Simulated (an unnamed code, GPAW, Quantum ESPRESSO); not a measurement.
# Photoemission of the MXene Zr3N2 with OH ends, part 8 of 9

What would XPS and angle-resolved spectra of the MXene Zr3N2 with OH ends look like?

unnamed code, Quantum ESPRESSO 7.5 and GPAW 26.7.0; DFT, PBE, plane-wave PAW, default files, scalar-relativistic (the session's first sound run).

So far, work function, upper face (eV): step 2 (relaxing the atoms, PBE) 2.34; step 3 (layer-resolved bands, DOS and potential, PBE) 2.34; step 5 (Quantum ESPRESSO: planar potential) 2.35; step 8 (the same cell in GPAW, PBE, GPAW) 2.36.

### Step 9. GPAW with atomic orbitals

This step: DFT, PBE, PAW datasets of GPAW, numerical atomic orbitals (LCAO), scalar-relativistic (GPAW 26.7.0).

An atomic-orbital basis pays off in large cells; this run shows what it costs in accuracy.

File run.py:

```python
import json
import numpy as np
from ase import Atoms
from ase.parallel import paropen
from gpaw import GPAW, PW, FermiDirac, Mixer, MixerDif, setup_paths

atoms = Atoms(['H', 'O', 'Zr', 'N', 'Zr', 'N', 'Zr', 'O', 'H'],
              cell=[[3.25633, 0.0, -0.0], [-1.628165, 2.820064, 0.0], [-0.0, 0.0, 24.26]],
              scaled_positions=[[0.666667, 0.333333, 0.70161], [0.666667, 0.333333, 0.661317], [0.333333, 0.666667, 0.605351], [0.0, 0.0, 0.555541], [0.666667, 0.333333, 0.5], [0.333333, 0.666667, 0.444459], [0.0, 0.0, 0.394649], [0.666667, 0.333333, 0.338683], [0.666667, 0.333333, 0.29839]],
              pbc=(True, True, True))
params = dict(mode='lcao',
              xc='PBE',
              kpts={'size': (12, 12, 1), 'gamma': True},
              occupations=FermiDirac(0.05),
              nbands=-9,
              maxiter=200,
              txt='gs.txt',
              basis='dzp',
              h=0.2,
              mixer=Mixer(0.05, 8, 80))
atoms.calc = calc = GPAW(**params)
atoms.get_potential_energy()
ef = calc.get_fermi_level()
nk, ns = len(calc.get_ibz_k_points()), calc.get_number_of_spins()
out = dict(free=atoms.get_potential_energy(force_consistent=True), ef=ef, nel=calc.get_number_of_electrons(), cell=atoms.cell[:], frac=atoms.get_scaled_positions(wrap=False),
           eig=[[calc.get_eigenvalues(k, s) for k in range(nk)] for s in range(ns)], forces=atoms.get_forces(apply_constraint=False))
out['v'] = calc.get_electrostatic_potential().mean(axis=(0, 1))
out['site_potential'] = calc.get_atomic_electrostatic_potentials()
dos = calc.dos(shift_fermi_level=False)
e = ef + np.arange(-30, 12, 0.05)
out['e'], out['dos'] = e - ef, dos.raw_dos(e, width=0.15)
kpts = [[0.333333, 0.333333, 0.0], [0.316667, 0.316667, 0.0], [0.3, 0.3, 0.0], [0.283333, 0.283333, 0.0], ..., [0.35, 0.3, 0.0]]  # list cut here
bands = calc.fixed_density(kpts=kpts, symmetry='off', txt='bands.txt')
out['band_e'] = [[bands.get_eigenvalues(k, s) for k in range(len(kpts))] for s in range(ns)]
bands.write('bands.gpw', mode='all')
with paropen('out.json', 'w') as f:
    json.dump(out, f, default=lambda a: a.tolist())
```

Command:

```
$ OMP_NUM_THREADS=1 mpirun -n 8 gpaw python run.py > run.log
```

Numbers of over 12 decimals in the logs are rounded to 6 here.

Log:

```text
__  _  _
 | _ |_)|_||  |
 |__||  | ||/\| - 26.7.0

units:  Angstrom and eV
cores:  8
OpenMP: True

Versions:

Paths:

Git-hashes:

OMP_NUM_THREADS: 1

Environment variables:
  GPAW_CPUPY:          False
  GPAW_DEBUG:          False
  GPAW_MPI_BACKEND:    cgpaw
  GPAW_MPI_OPTIONS:    None
  GPAW_NO_C_EXTENSION: False
  GPAW_NO_GPU_MPI:     False
  GPAW_TRACE:          False
  GPAW_USE_GPUS:       False

Input parameters:
  mode=LCAO(),
  basis={'default': 'dzp'},
  h=0.2,
  kpts=MonkhorstPack(size=(12, 12, 1), gamma=True),
  maxiter=200,
  mixer=Pulay(name='pulay', nmaxold=8, beta=0.05, weight=80, sigma=0.015, g_ss=None),
  nbands=-9,
  occupations=Occupations(name='fermi-dirac', width=0.05, fixmagmom=False),
  xc=XC(name='PBE')

            H

            O
         Zr

       N

            Zr
         N

       Zr
            O

            H

Atoms  # Å, Bohr magnetons
|   | symbol |         x |        y |         z |    initial magnetic moments |
|---|--------|-----------|----------|-----------|-----------------------------|
| 0 |      H |  1.628167 | 0.940020 | 17.021059 | ( 0.0000,  0.0000,  0.0000) |
| 1 |      O |  1.628167 | 0.940020 | 16.043550 | ( 0.0000,  0.0000,  0.0000) |
| 2 |     Zr | -0.000002 | 1.880044 | 14.685815 | ( 0.0000,  0.0000,  0.0000) |
| 3 |      N |  0.000000 | 0.000000 | 13.477425 | ( 0.0000,  0.0000,  0.0000) |
| 4 |     Zr |  1.628167 | 0.940020 | 12.130000 | ( 0.0000,  0.0000,  0.0000) |
| 5 |      N | -0.000002 | 1.880044 | 10.782575 | ( 0.0000,  0.0000,  0.0000) |
| 6 |     Zr |  0.000000 | 0.000000 |  9.574185 | ( 0.0000,  0.0000,  0.0000) |
| 7 |      O |  1.628167 | 0.940020 |  8.216450 | ( 0.0000,  0.0000,  0.0000) |
| 8 |      H |  1.628167 | 0.940020 |  7.238941 | ( 0.0000,  0.0000,  0.0000) |

Unit cell  # Å
| periodic |         x |        y |         z |   lengths |     angles |
|----------|-----------|----------|-----------|-----------|------------|
|      yes |  3.256330 | 0.000000 | -0.000000 |  3.256330 |  90.000000 |
|      yes | -1.628165 | 2.820064 |  0.000000 |  3.256330 |  90.000000 |
|      yes | -0.000000 | 0.000000 | 24.260000 | 24.260000 | 120.000004 |

Number of symmetries: 1
Symmetry operations  # r_c * U_cc + t_c -> r_c
|   | kind |            matrix            |
|---|------|------------------------------|
| 0 |  E   |  1, 0, 0,  0, 1, 0,  0, 0, 1 |

BZ-sampling:
  Number of BZ points: 144
  Number of IBZ points: 74

  Monkhorst-Pack size: [12, 12, 1]
  Monkhorst-Pack shift: [0.041667, 0.041667, 0.0]

K-points  # in reciprocal-cell coordinates
|     |                                coordinates |     weight |
|-----|--------------------------------------------|------------|
|   0 | ( -0.00000000,  -0.00000000,   0.00000000) | 0.00694444 |
|   1 | ( -0.00000000,   0.08333333,   0.00000000) | 0.01388889 |
|   2 | ( -0.00000000,   0.16666667,   0.00000000) | 0.01388889 |
|   3 | ( -0.00000000,   0.25000000,   0.00000000) | 0.01388889 |
|   4 | ( -0.00000000,   0.33333333,   0.00000000) | 0.01388889 |
|   5 | ( -0.00000000,   0.41666667,   0.00000000) | 0.01388889 |
|   6 | ( -0.00000000,   0.50000000,   0.00000000) | 0.00694444 |
|   7 | (  0.08333333,  -0.41666667,   0.00000000) | 0.01388889 |
|   8 | (  0.08333333,  -0.33333333,   0.00000000) | 0.01388889 |
|   9 | (  0.08333333,  -0.25000000,   0.00000000) | 0.01388889 |
| ... |                                            |            |
[...]
basis functions: 149
Spin-components: 1 (collinear spins)
Bands:           39
Projectors:      44
Spin-degeneracy: 2
Datatype:        <class 'complex'>

  Storage: CPU
  Wave functions: 6_880_224 bytes (860_028 per core)

Parallelization:
  kpt:    8
  domain: 1
  band:   1

Density:
  Valence electrons: 60.0
  Components: 1
  Grid points: [ 16  16 120]
  Charge: 0.0  # |e|

Potential:
  Grid points: [ 16  16 120]

species:
  H:
    name:    Hydrogen
    Z:       1.0
    valence: 1
    core:    0
    charge:  0.0  # [|e|]
    file:    H.PBE.gz
    compensation charges:
      type: gauss
      rc: 0.15  # [Å]
      lmax: 2
    cutoffs:
      filter: 0.85  # [Å]
      core: 0.53  # [Å]
    projectors
    | kind |    occ | energy [eV] | rcut [Å] |
    |------|--------|-------------|----------|
    |   1s |  1.000 |      -6.494 |    0.476 |
    |    s |        |      20.717 |    0.476 |
    |    p |        |       0.000 |    0.476 |

    LCAO basis set for H:
      Name: dzp
      File: H.dzp.basis.gz
      Number of radial functions: 3
      Number of spherical harmonics: 5
        l=0, rc=6.4219 Bohr: 1s-sz confined orbital
        l=0, rc=3.6094 Bohr: 1s-dz split-valence wave
        l=1, rc=6.4219 Bohr: p-type Gaussian polarization
      Number of RI-basis functions 0

  O:
    name:    Oxygen
    Z:       8.0
    valence: 6
    core:    2
    charge:  0.0  # [|e|]
    file:    O.PBE.gz
    compensation charges:
      type: gauss
      rc: 0.21  # [Å]
      lmax: 2
    cutoffs:
      filter: 1.17  # [Å]
      core: 0.83  # [Å]
    projectors
    | kind |    occ | energy [eV] | rcut [Å] |
    |------|--------|-------------|----------|
    |   2s |  2.000 |     -23.961 |    0.688 |
    |   2p |  4.000 |      -9.029 |    0.598 |
    |    s |        |       3.251 |    0.688 |
[...]
projectors
    | kind |    occ | energy [eV] | rcut [Å] |
    |------|--------|-------------|----------|
    |   4s |  2.000 |     -54.478 |    1.323 |
    |   5s |  2.000 |      -4.438 |    1.323 |
    |   4p |  6.000 |     -32.467 |    1.334 |
    |   5p |  0.000 |      -1.470 |    1.334 |
    |   4d |  2.000 |      -3.600 |    1.244 |
    |    d |        |      23.611 |    1.244 |

    LCAO basis set for Zr:
      Name: dzp
      File: Zr.dzp.basis.gz
      Number of radial functions: 11
      Number of spherical harmonics: 29
        l=0, rc=3.8594 Bohr: 4s-sz confined orbital
        l=0, rc=10.2031 Bohr: 5s-sz confined orbital
        l=1, rc=4.4531 Bohr: 4p-sz confined orbital
        l=1, rc=13.3594 Bohr: 5p-sz confined orbital
        l=2, rc=7.9062 Bohr: 4d-sz confined orbital
        l=0, rc=2.2969 Bohr: 4s-dz split-valence wave
        l=0, rc=6.2344 Bohr: 5s-dz split-valence wave
        l=1, rc=2.7344 Bohr: 4p-dz split-valence wave
        l=1, rc=8.3594 Bohr: 5p-dz split-valence wave
        l=2, rc=4.6250 Bohr: 4d-dz split-valence wave
        l=1, rc=10.2031 Bohr: p-type Gaussian polarization
      Number of RI-basis functions 0

  N:
    name:    Nitrogen
    Z:       7.0
    valence: 5
    core:    2
    charge:  0.0  # [|e|]
    file:    N.PBE.gz
    compensation charges:
      type: gauss
      rc: 0.18  # [Å]
      lmax: 2
    cutoffs:
      filter: 1.11  # [Å]
      core: 0.96  # [Å]
    projectors
    | kind |    occ | energy [eV] | rcut [Å] |
    |------|--------|-------------|----------|
    |   2s |  2.000 |     -18.583 |    0.603 |
    |   2p |  3.000 |      -7.089 |    0.529 |
    |    s |        |       8.629 |    0.603 |
    |    p |        |      20.123 |    0.529 |
    |    d |        |       0.000 |    0.577 |

    LCAO basis set for N:
      Name: dzp
      File: N.dzp.basis.gz
      Number of radial functions: 5
      Number of spherical harmonics: 13
        l=0, rc=4.8594 Bohr: 2s-sz confined orbital
        l=1, rc=6.0625 Bohr: 2p-sz confined orbital
        l=0, rc=2.6094 Bohr: 2s-dz split-valence wave
        l=1, rc=3.2656 Bohr: 2p-dz split-valence wave
        l=2, rc=6.0625 Bohr: d-type Gaussian polarization
      Number of RI-basis functions 0

Reference energy: -300750.841641  # eV

eigensolver:
  <gpaw.new.lcao.eigensolver.LCAOEigensolver object at 0x41ae0724b3e0>
density mixing:
  Pulay-Mixer
  Linear mixing parameters: 0.05
  Old densities: 8
  Fourier metric: weight=80, sigma=0.015

occupation numbers:
  Fermi-Dirac:
    width: 0.0500  # eV

FastPoissonSolver using
    Stencil: 8*3+1=25 point O(h^6) finite-difference Laplacian
    FFT axes: [np.int64(0), np.int64(1), np.int64(2)]
    FST axes: []

xc functional:
  name: PBE with 2 nearest neighbor stencil
interpolation: tri-quintic # 5. degree polynomial

convergence criteria:
- Maximum [total energy] change in last 3 cyles: 0.0005 eV / valence electron
- Maximum integral of absolute [dens]ity change: 0.0001 electrons / valence electron
- Maximum integral of absolute [eigenst]ate change: 4e-08 eV^2 / valence electron
maximum number of iterations: 200

SCF iterations
|iter     |      energy | eigst |  dens |
|---------|-------------|-------|-------|
|iter:   1|  -72.643097 |      c|       |
|iter:   2|  -70.696004 |      c| -0.99 |
|iter:   3|  -68.269184 |      c| -1.05 |
|iter:   4|  -67.454618 |      c| -1.25 |
|iter:   5|  -67.428197 |      c| -1.49 |
|iter:   6|  -67.408124 |      c| -1.55 |
|iter:   7|  -67.404052c|      c| -1.72 |
|iter:   8|  -67.408614c|      c| -1.83 |
|iter:   9|  -67.409014c|      c| -2.22 |
|iter:  10|  -67.439157 |      c| -2.35 |
|iter:  11|  -67.410325 |      c| -2.13 |
|iter:  12|  -67.407460 |      c| -2.51 |
|iter:  13|  -67.409453c|      c| -2.76 |
|iter:  14|  -67.406988c|      c| -2.72 |
|iter:  15|  -67.406862c|      c| -3.21 |
|iter:  16|  -67.406827c|      c| -3.39 |
|iter:  17|  -67.406828c|      c| -3.60 |
|iter:  18|  -67.406835c|      c| -3.63 |
|iter:  19|  -67.406843c|      c| -3.71 |
|iter:  20|  -67.406845c|      c| -3.81 |
|iter:  21|  -67.406845c|      c| -3.97 |
|iter:  22|  -67.406845c|      c| -4.70c|

Converged in 22 steps
Energy contributions relative to reference atoms: (reference = -300750.841641)

Energy contributions:
  Kinetic:          63.044020
  Coulomb:         -67.132215
  Zero:              1.564394
  External:          0.000000
  Xc:              -64.875695
  Entropy:          -0.014698
  Spinorbit:         0.000000
  ----------------------------
  Free energy:     -67.414194
  Extrapolated:    -67.406845

dipole moment: (-9.318652, -17.651839, 0.000032)  # |e|*Ang

Fermi level: 3.882
Eigenvalues  # (at kpt = [-0.000, -0.000, 0.000])
| band index |      eig [eV] | occ [0-2] |
|------------|---------------|-----------|
|          0 |       -46.139 |     2.000 |
|        ... |               |           |
|         25 |        -0.930 |     2.000 |
|         26 |        -0.031 |     2.000 |
|         27 |        -0.023 |     2.000 |
|         28 |         3.370 |     2.000 |
|         29 |         3.472 |     1.999 |
|         30 |         3.472 |     1.999 |
|         31 |         3.779 |     1.774 |
|         32 |         3.798 |     1.688 |
|         33 |         4.484 |     0.000 |
|         34 |         4.679 |     0.000 |
|         35 |         4.679 |     0.000 |
|         36 |         5.454 |     0.000 |
|         37 |         5.846 |     0.000 |
|         38 |         5.848 |     0.000 |

No gap
No difference between direct/indirect transitions

Forces  # eV/Ang
|        x |        y |        z |
|----------|----------|----------|
|  0.00053 | -0.00031 |  0.72891 |  # H    0
|  0.00251 | -0.00145 | -0.53487 |  # O    1
|  0.00081 | -0.00047 |  0.14813 |  # Zr   2
| -0.00058 |  0.00034 | -0.14606 |  # N    3
| -0.00008 |  0.00005 |  0.01813 |  # Zr   4
|  0.01860 | -0.01074 |  0.33625 |  # N    5
| -0.00086 |  0.00050 | -0.13724 |  # Zr   6
|  0.00106 | -0.00061 |  0.53440 |  # O    7
|  0.00049 | -0.00028 | -0.72936 |  # H    8

```

Numbers from this step:

```
free energy               : -67.4142 eV
Fermi energy              : 3.882 eV
work function, upper face : 1.258 eV
work function, lower face : 1.258 eV
DOS at the Fermi level    : 1.813 states/eV/cell
```

A(k,E), total over k along the path and E. Zero: Fermi level.

Values in eV⁻¹, 12 rows by 16 columns, each cell a mean:
```
1.97 1.00 1.51 1.99 1.79 1.71 2.68 2.22 1.74 2.89 3.85 2.60 1.27 1.84 2.67 2.12
2.29 1.74 1.47 2.41 3.34 3.04 3.16 3.04 2.80 3.22 1.85 0.33 0.19 0.22 1.10 2.59
2.25 1.08 1.06 1.39 2.22 3.54 3.55 3.76 4.01 2.12 0.63 0.28 0.22 0.46 1.03 1.68
0.34 1.69 1.76 1.34 1.66 2.22 2.42 2.20 0.96 0.51 0.80 0.97 0.99 0.78 0.46 0.54
0.10 0.18 0.57 1.04 0.77 0.30 0.25 0.27 0.84 0.61 0.17 0.14 0.14 0.17 0.74 0.12
0.08 0.10 0.12 0.15 0.15 0.15 0.16 0.16 0.18 0.68 0.89 0.30 0.20 0.77 0.25 0.08
0.11 0.12 0.13 0.15 0.18 0.26 0.40 0.33 0.22 0.21 0.43 1.02 1.11 0.48 0.13 0.11
0.25 0.27 0.32 0.49 1.19 2.11 2.22 2.25 1.64 1.29 1.22 1.30 1.35 0.74 0.30 0.25
3.21 3.30 3.55 3.52 3.08 2.72 3.04 2.81 2.96 2.96 2.96 2.96 2.97 3.31 3.26 3.19
2.66 2.89 3.22 3.73 3.79 3.11 2.19 2.66 3.54 3.53 3.02 2.72 2.60 3.05 3.36 2.72
4.06 3.32 3.05 3.23 2.90 2.80 3.18 2.96 2.68 3.15 2.89 2.43 2.43 2.25 2.52 3.97
1.40 1.79 1.46 0.65 0.64 0.77 0.72 0.75 0.74 0.67 1.47 1.96 1.72 1.93 2.07 1.45
```
Columns: k along the path (Å⁻¹) from 0 to 3.04; rows upwards: E (eV) from -7.7 to 2.03.

(Part 8 of 9 ends here.)

[Logs are printed without paths, hosts, clocks, repeated set-up lines and the standing remarks that a program may print on its own settings, such as how far it seeks lower states.]

[Hosts, paths, dates, database ids (printed as entryN), source tags and the programs' standing remarks are cut or masked in the printed files.]

[Maps of the electrostatic potential energy from the unnamed code leave out the sawtooth potential of an applied field or a dipole correction, so their vacuum need not be flat; work functions include it.]
